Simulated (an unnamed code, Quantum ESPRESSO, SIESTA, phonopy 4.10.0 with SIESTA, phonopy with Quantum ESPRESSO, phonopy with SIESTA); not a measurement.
# SrHf (Pm-3m): converging finite-displacement phonons, part 2 of 3

Wanted: convergence of finite-displacement phonons of SrHf (Pm-3m).

Quantum ESPRESSO 7.5; DFT LDA, plane waves, GBRV ultrasoft pseudopotentials (first level; the others are named where they enter).

So far, highest optical zone-centre mode (no LO-TO term) (cm⁻¹): step 5 (from forces to phonons, Quantum ESPRESSO LDA (own cell)) 130; step 7 (from forces to phonons, basis TZP) 169.

The structure was built from a prototype and need not be the compound's stable phase.

## (9) Forces on displaced atoms, basis SZ

Strictly confined atomic orbitals (SZ) keep the basis small; forces then carry an error of the basis and a ripple from the real-space grid.

This step: DFT LDA, numerical atomic orbitals (SZ), PseudoDojo norm-conserving pseudopotentials converted to PSML (SIESTA 5.4.2).

File forces.py:

```python
import os
import numpy as np
from ase.io import read, write
from ase.units import Rydberg
from ase.calculators.siesta import Siesta
from ase.calculators.siesta.parameters import Species
from glob import glob

def calculator(label):
    return Siesta(label='siesta', directory=label, command='mpirun -n 2 siesta < PREFIX.fdf > PREFIX.out', xc='PW92', basis_set='SZ',
                  energy_shift=0.01 * Rydberg, mesh_cutoff=800 * Rydberg, spin='non-polarized', pseudo_path=os.path.abspath('pseudo'), symlink_pseudos=True,
                  species=[Species(symbol=e, basis_set='SZ', pseudopotential=e + '.psml') for e in ['Hf', 'Sr']],
                  fdf_arguments={'kgrid.MonkhorstPack': ['12 0 0 0.0', '0 12 0 0.0', '0 0 12 0.0'], 'SCF.DM.Tolerance': 1e-6, 'MaxSCFIterations': 200, 'SCF.MustConverge': True,
                                 'ElectronicTemperature': '0.1 eV', 'SCF.Mixer.Weight': 0.2, 'SCF.Mixer.History': 8, 'Diag.ParallelOverK': True,
                                 'Grid.CellSampling': ['0.5 0.5 0.0', '0.5 0.0 0.5', '0.0 0.5 0.5']})

forces = []
for name in sorted(glob('POSCAR-*')):
    atoms = read(name, format='vasp')
    atoms.calc = calculator(name.replace('POSCAR', 'disp'))
    forces.append(atoms.get_forces())
    print(name, 'energy', round(atoms.get_potential_energy(), 6), 'eV  largest force', round(float(abs(forces[-1]).max()), 5), 'eV/A', flush=True)
np.save('forces.npy', np.array(forces))
```

File POSCAR:

```
Hf Sr
 1.0000000000000000
     3.8513327999999998    0.0000000000000000    0.0000000000000000
     0.0000000000000000    3.8513327999999998    0.0000000000000000
     0.0000000000000000    0.0000000000000000    3.8513327999999998
 Hf  Sr 
   1   1
Direct
  0.0000000000000000  0.0000000000000000  0.0000000000000000
  0.5000000000000000  0.5000000000000000  0.5000000000000000
```

File displace.py:

```python
import phonopy
from phonopy.interface.calculator import read_crystal_structure, write_supercells_with_displacements

cell, info = read_crystal_structure('POSCAR', interface_mode='vasp')
ph = phonopy.Phonopy(cell, supercell_matrix=[1, 1, 1], primitive_matrix='P')
ph.generate_displacements(distance=0.02)
write_supercells_with_displacements('vasp', ph.supercell, ph.supercells_with_displacements)
ph.save('phonopy_disp.yaml')
print(len(ph.supercells_with_displacements), 'displaced supercells of', len(ph.supercell), 'atoms')
```

Started as:

```bash
$ python displace.py
$ python forces.py
```

Log:

```text
POSCAR-001 energy -2457.582327 eV  largest force 0.11797 eV/A
POSCAR-002 energy -2457.582333 eV  largest force 0.11787 eV/A
```

The largest force component is 0.12 eV/Å.

## (10) Force constants by phonopy, basis SZ

File phonons.py:

```python
import numpy as np
import phonopy

ph = phonopy.load('phonopy_disp.yaml', produce_fc=False, is_nac=False)
f = np.load('forces.npy')
ph.forces = f - f.mean(axis=1, keepdims=True)
ph.produce_force_constants()
ph.symmetrize_force_constants()
ph.run_qpoints([[0, 0, 0]])
print('THz', np.round(ph.qpoints.frequencies[0], 3))
ph.set_irreps([0, 0, 0], degeneracy_tolerance=0.05)
ph.show_irreps()
```

Started as:

```bash
$ python phonons.py
```

Log:

```text
THz [-0.    -0.    -0.     4.951  4.951  4.951]

-------------------------------
  Irreducible representations
-------------------------------
q-point: [0. 0. 0.]
Point group: m-3m
Point group at q-point: m-3m

Original rotation matrices:

     1         2         3         4         5         6
 --------  --------  --------  --------  --------  --------
  1  0  0  -1  0  0   0 -1  0   0  1  0  -1  0  0   1  0  0
  0  1  0   0 -1  0   1  0  0  -1  0  0   0 -1  0   0  1  0
  0  0  1   0  0 -1   0  0  1   0  0 -1   0  0  1   0  0 -1

     7         8         9        10        11        12
 --------  --------  --------  --------  --------  --------
[...]
13        14        15        16        17        18
 --------  --------  --------  --------  --------  --------
[...]
37        38        39        40        41        42
[...]
43        44        45        46        47        48
[...]
Transformation matrix:

 1.000  0.000  0.000
 0.000  1.000  0.000
 0.000  0.000  1.000

[...]
C4        S4       C4^2       sgh       C2        sgd
[...]
C4^2       sgh       C2        sgd       C3        S6
[...]
C2        sgd       C3        S6        C4        S4
[...]
C3        S6        C2        sgd       C3        S6
[...]
C4        S4        C3        S6        C4        S4
[...]
C3        S6        C2        sgd       C3        S6
 --------  --------  --------  --------  --------  --------
[...]
C2        sgd       C3        S6        C4        S4
 --------  --------  --------  --------  --------  --------
[...]
0  0 -1   0  0  1   0  0 -1   0  0  1   0  0 -1   0  0  1
  0 -1  0   0  1  0  -1  0  0   1  0  0   0  1  0   0 -1  0

Character table:

  1 (  -0.000): T1u
    ( 3,   0.0) ( 3, 180.0) ( 1,   0.0) ( 1, 180.0) ( 1, 180.0) ( 1,   0.0)
    ( 1,   0.0) ( 1, 180.0) ( 1, 180.0) ( 1,   0.0) ( 1, 180.0) ( 1,   0.0)
    ( 1, 180.0) ( 1,   0.0) ( 1, 180.0) ( 1,   0.0) ( 0,   0.0) ( 0,   0.0)
[...]
4 (   4.951): T1u
[...]
( 0,   0.0) ( 0,   0.0) ( 1, 180.0) ( 1,   0.0) ( 0,   0.0) ( 0,   0.0)
    ( 1, 180.0) ( 1,   0.0) ( 0,   0.0) ( 0,   0.0) ( 1,   0.0) ( 1, 180.0)
```

The highest optical mode goes from 130 cm⁻¹ in the first run to 165 cm⁻¹ in the same cell.

## (11) Side by side: Quantum ESPRESSO LDA GBRV ultrasoft 40 (own cell) and SIESTA LDA SZ

Numbers from this step:

* root-mean-square difference: 35.32 cm⁻¹
* largest difference: 35.32 cm⁻¹

Optical modes, paired by symmetry label. Frequencies side by side, by row:

```csv
q (reciprocal lattice),mode,Quantum ESPRESSO LDA GBRV ultrasoft 40 (own cell) (cm⁻¹),SIESTA LDA SZ (cm⁻¹)
0 0 0,4,129.8,165.1
0 0 0,5,129.8,165.1
0 0 0,6,129.8,165.1
```

The largest difference on the solved modes is 35.3 cm⁻¹, 27 % of the first level's highest frequency, on a mode that goes from 130 to 165 cm⁻¹.

## (12) Displaced cells, basis SZP

Strictly confined atomic orbitals (SZP) keep the basis small; forces then carry an error of the basis and a ripple from the real-space grid.

This step: DFT LDA, numerical atomic orbitals (SZP), PseudoDojo norm-conserving pseudopotentials converted to PSML (SIESTA 5.4.2).

forces.py, as its differences from that of step 9:

```diff
@@ -9,5 +9,5 @@
 def calculator(label):
-    return Siesta(label='siesta', directory=label, command='mpirun -n 2 siesta < PREFIX.fdf > PREFIX.out', xc='PW92', basis_set='SZ',
+    return Siesta(label='siesta', directory=label, command='mpirun -n 2 siesta < PREFIX.fdf > PREFIX.out', xc='PW92', basis_set='SZP',
                   energy_shift=0.01 * Rydberg, mesh_cutoff=800 * Rydberg, spin='non-polarized', pseudo_path=os.path.abspath('pseudo'), symlink_pseudos=True,
-                  species=[Species(symbol=e, basis_set='SZ', pseudopotential=e + '.psml') for e in ['Hf', 'Sr']],
+                  species=[Species(symbol=e, basis_set='SZP', pseudopotential=e + '.psml') for e in ['Hf', 'Sr']],
                   fdf_arguments={'kgrid.MonkhorstPack': ['12 0 0 0.0', '0 12 0 0.0', '0 0 12 0.0'], 'SCF.DM.Tolerance': 1e-6, 'MaxSCFIterations': 200, 'SCF.MustConverge': True,
```

POSCAR is that of step 9.

displace.py is that of step 9.

Started as:

```bash
$ python displace.py
$ python forces.py
```

Log:

```text
POSCAR-001 energy -2462.702395 eV  largest force 0.12125 eV/A
POSCAR-002 energy -2462.702395 eV  largest force 0.12127 eV/A
```

The largest force component is 0.12 eV/Å.

## (13) From forces to phonons, basis SZP

phonons.py is that of step 10.

Started as:

```bash
$ python phonons.py
```

Log:

```text
THz [-0.    -0.     0.     5.021  5.021  5.021]

-------------------------------
  Irreducible representations
-------------------------------
q-point: [0. 0. 0.]
Point group: m-3m
Point group at q-point: m-3m

Original rotation matrices:

     1         2         3         4         5         6
 --------  --------  --------  --------  --------  --------
  1  0  0  -1  0  0   0 -1  0   0  1  0  -1  0  0   1  0  0
  0  1  0   0 -1  0   1  0  0  -1  0  0   0 -1  0   0  1  0
  0  0  1   0  0 -1   0  0  1   0  0 -1   0  0  1   0  0 -1

     7         8         9        10        11        12
 --------  --------  --------  --------  --------  --------
[...]
13        14        15        16        17        18
 --------  --------  --------  --------  --------  --------
[...]
37        38        39        40        41        42
[...]
43        44        45        46        47        48
[...]
Transformation matrix:

 1.000  0.000  0.000
 0.000  1.000  0.000
 0.000  0.000  1.000

[...]
C4        S4       C4^2       sgh       C2        sgd
[...]
C4^2       sgh       C2        sgd       C3        S6
[...]
C2        sgd       C3        S6        C4        S4
[...]
C3        S6        C2        sgd       C3        S6
[...]
C4        S4        C3        S6        C4        S4
[...]
C3        S6        C2        sgd       C3        S6
 --------  --------  --------  --------  --------  --------
[...]
C2        sgd       C3        S6        C4        S4
 --------  --------  --------  --------  --------  --------
[...]
0  0 -1   0  0  1   0  0 -1   0  0  1   0  0 -1   0  0  1
  0 -1  0   0  1  0  -1  0  0   1  0  0   0  1  0   0 -1  0

Character table:

  1 (  -0.000): T1u
    ( 3,   0.0) ( 3, 180.0) ( 1,   0.0) ( 1, 180.0) ( 1, 180.0) ( 1,   0.0)
    ( 1,   0.0) ( 1, 180.0) ( 1, 180.0) ( 1,   0.0) ( 1, 180.0) ( 1,   0.0)
    ( 1, 180.0) ( 1,   0.0) ( 1, 180.0) ( 1,   0.0) ( 0,   0.0) ( 0,   0.0)
[...]
4 (   5.021): T1u
[...]
( 0,   0.0) ( 0,   0.0) ( 1, 180.0) ( 1,   0.0) ( 0,   0.0) ( 0,   0.0)
    ( 1, 180.0) ( 1,   0.0) ( 0,   0.0) ( 0,   0.0) ( 1,   0.0) ( 1, 180.0)
```

The highest optical mode goes from 130 cm⁻¹ in the first run to 167 cm⁻¹ in the same cell.

## (14) Side by side: Quantum ESPRESSO LDA GBRV ultrasoft 40 (own cell) and SIESTA LDA SZP

Numbers from this step:

```
root-mean-square difference : 37.65 cm⁻¹
largest difference          : 37.65 cm⁻¹
```

Optical modes, paired by symmetry label. Frequencies side by side, by row:

```csv
q (reciprocal lattice),mode,Quantum ESPRESSO LDA GBRV ultrasoft 40 (own cell) (cm⁻¹),SIESTA LDA SZP (cm⁻¹)
0 0 0,4,129.8,167.5
0 0 0,5,129.8,167.5
0 0 0,6,129.8,167.5
```

The largest difference on the solved modes is 37.6 cm⁻¹, 29 % of the first level's highest frequency, on a mode that goes from 130 to 167 cm⁻¹.

## (15) Forces on displaced atoms, basis DZ

Strictly confined atomic orbitals (DZ) keep the basis small; forces then carry an error of the basis and a ripple from the real-space grid.

This step: DFT LDA, numerical atomic orbitals (DZ), PseudoDojo norm-conserving pseudopotentials converted to PSML (SIESTA 5.4.2).

forces.py, as its differences from that of step 12:

```diff
@@ -9,5 +9,5 @@
 def calculator(label):
-    return Siesta(label='siesta', directory=label, command='mpirun -n 2 siesta < PREFIX.fdf > PREFIX.out', xc='PW92', basis_set='SZP',
+    return Siesta(label='siesta', directory=label, command='mpirun -n 2 siesta < PREFIX.fdf > PREFIX.out', xc='PW92', basis_set='DZ',
                   energy_shift=0.01 * Rydberg, mesh_cutoff=800 * Rydberg, spin='non-polarized', pseudo_path=os.path.abspath('pseudo'), symlink_pseudos=True,
-                  species=[Species(symbol=e, basis_set='SZP', pseudopotential=e + '.psml') for e in ['Hf', 'Sr']],
+                  species=[Species(symbol=e, basis_set='DZ', pseudopotential=e + '.psml') for e in ['Hf', 'Sr']],
                   fdf_arguments={'kgrid.MonkhorstPack': ['12 0 0 0.0', '0 12 0 0.0', '0 0 12 0.0'], 'SCF.DM.Tolerance': 1e-6, 'MaxSCFIterations': 200, 'SCF.MustConverge': True,
```

POSCAR is that of step 12.

displace.py is that of step 12.

Started as:

```bash
$ python displace.py
$ python forces.py
```

Log:

```text
POSCAR-001 energy -2461.978881 eV  largest force 0.14002 eV/A
POSCAR-002 energy -2461.978895 eV  largest force 0.13987 eV/A
```

The largest force component is 0.14 eV/Å.

## (16) From forces to phonons, basis DZ

phonons.py is that of step 13.

Started as:

```bash
$ python phonons.py
```

Log:

```text
THz [-0.     0.     0.     5.393  5.393  5.393]

-------------------------------
  Irreducible representations
-------------------------------
q-point: [0. 0. 0.]
Point group: m-3m
Point group at q-point: m-3m

Original rotation matrices:

     1         2         3         4         5         6
 --------  --------  --------  --------  --------  --------
  1  0  0  -1  0  0   0 -1  0   0  1  0  -1  0  0   1  0  0
  0  1  0   0 -1  0   1  0  0  -1  0  0   0 -1  0   0  1  0
  0  0  1   0  0 -1   0  0  1   0  0 -1   0  0  1   0  0 -1

     7         8         9        10        11        12
 --------  --------  --------  --------  --------  --------
[...]
13        14        15        16        17        18
 --------  --------  --------  --------  --------  --------
[...]
37        38        39        40        41        42
[...]
43        44        45        46        47        48
[...]
Transformation matrix:

 1.000  0.000  0.000
 0.000  1.000  0.000
 0.000  0.000  1.000

[...]
C4        S4       C4^2       sgh       C2        sgd
[...]
C4^2       sgh       C2        sgd       C3        S6
[...]
C2        sgd       C3        S6        C4        S4
[...]
C3        S6        C2        sgd       C3        S6
[...]
C4        S4        C3        S6        C4        S4
[...]
C3        S6        C2        sgd       C3        S6
 --------  --------  --------  --------  --------  --------
[...]
C2        sgd       C3        S6        C4        S4
 --------  --------  --------  --------  --------  --------
[...]
0  0 -1   0  0  1   0  0 -1   0  0  1   0  0 -1   0  0  1
  0 -1  0   0  1  0  -1  0  0   1  0  0   0  1  0   0 -1  0

Character table:

  1 (  -0.000): T1u
    ( 3,   0.0) ( 3, 180.0) ( 1,   0.0) ( 1, 180.0) ( 1, 180.0) ( 1,   0.0)
    ( 1,   0.0) ( 1, 180.0) ( 1, 180.0) ( 1,   0.0) ( 1, 180.0) ( 1,   0.0)
    ( 1, 180.0) ( 1,   0.0) ( 1, 180.0) ( 1,   0.0) ( 0,   0.0) ( 0,   0.0)
[...]
4 (   5.393): T1u
[...]
( 0,   0.0) ( 0,   0.0) ( 1, 180.0) ( 1,   0.0) ( 0,   0.0) ( 0,   0.0)
    ( 1, 180.0) ( 1,   0.0) ( 0,   0.0) ( 0,   0.0) ( 1,   0.0) ( 1, 180.0)
```

The highest optical mode goes from 130 cm⁻¹ in the first run to 180 cm⁻¹ in the same cell.

## (17) Side by side: Quantum ESPRESSO LDA GBRV ultrasoft 40 (own cell) and SIESTA LDA DZ

Worked out from the results:

```yaml
root_mean_square_difference: 50.07 cm⁻¹
largest_difference: 50.07 cm⁻¹
```

Optical modes, paired by symmetry label. Frequencies side by side, by row:

```
q (reciprocal lattice)  mode  Quantum ESPRESSO LDA GBRV ultrasoft 40 (own cell) (cm⁻¹)  SIESTA LDA DZ (cm⁻¹)
                 0 0 0     4                                                     129.8                 179.9
                 0 0 0     5                                                     129.8                 179.9
                 0 0 0     6                                                     129.8                 179.9
```

The largest difference on the solved modes is 50.1 cm⁻¹, 39 % of the first level's highest frequency, on a mode that goes from 130 to 180 cm⁻¹.

(Part 2 of 3 ends here.)

[Host names and launcher messages were left out of these logs when they were recorded.]

[Logs are printed without paths, hosts, clocks, repeated set-up lines and the standing remarks that a program may print on its own settings, such as how far it seeks lower states.]

[Hosts, paths, dates, database ids (printed as entryN), source tags and the programs' standing remarks are cut or masked in the printed files.]
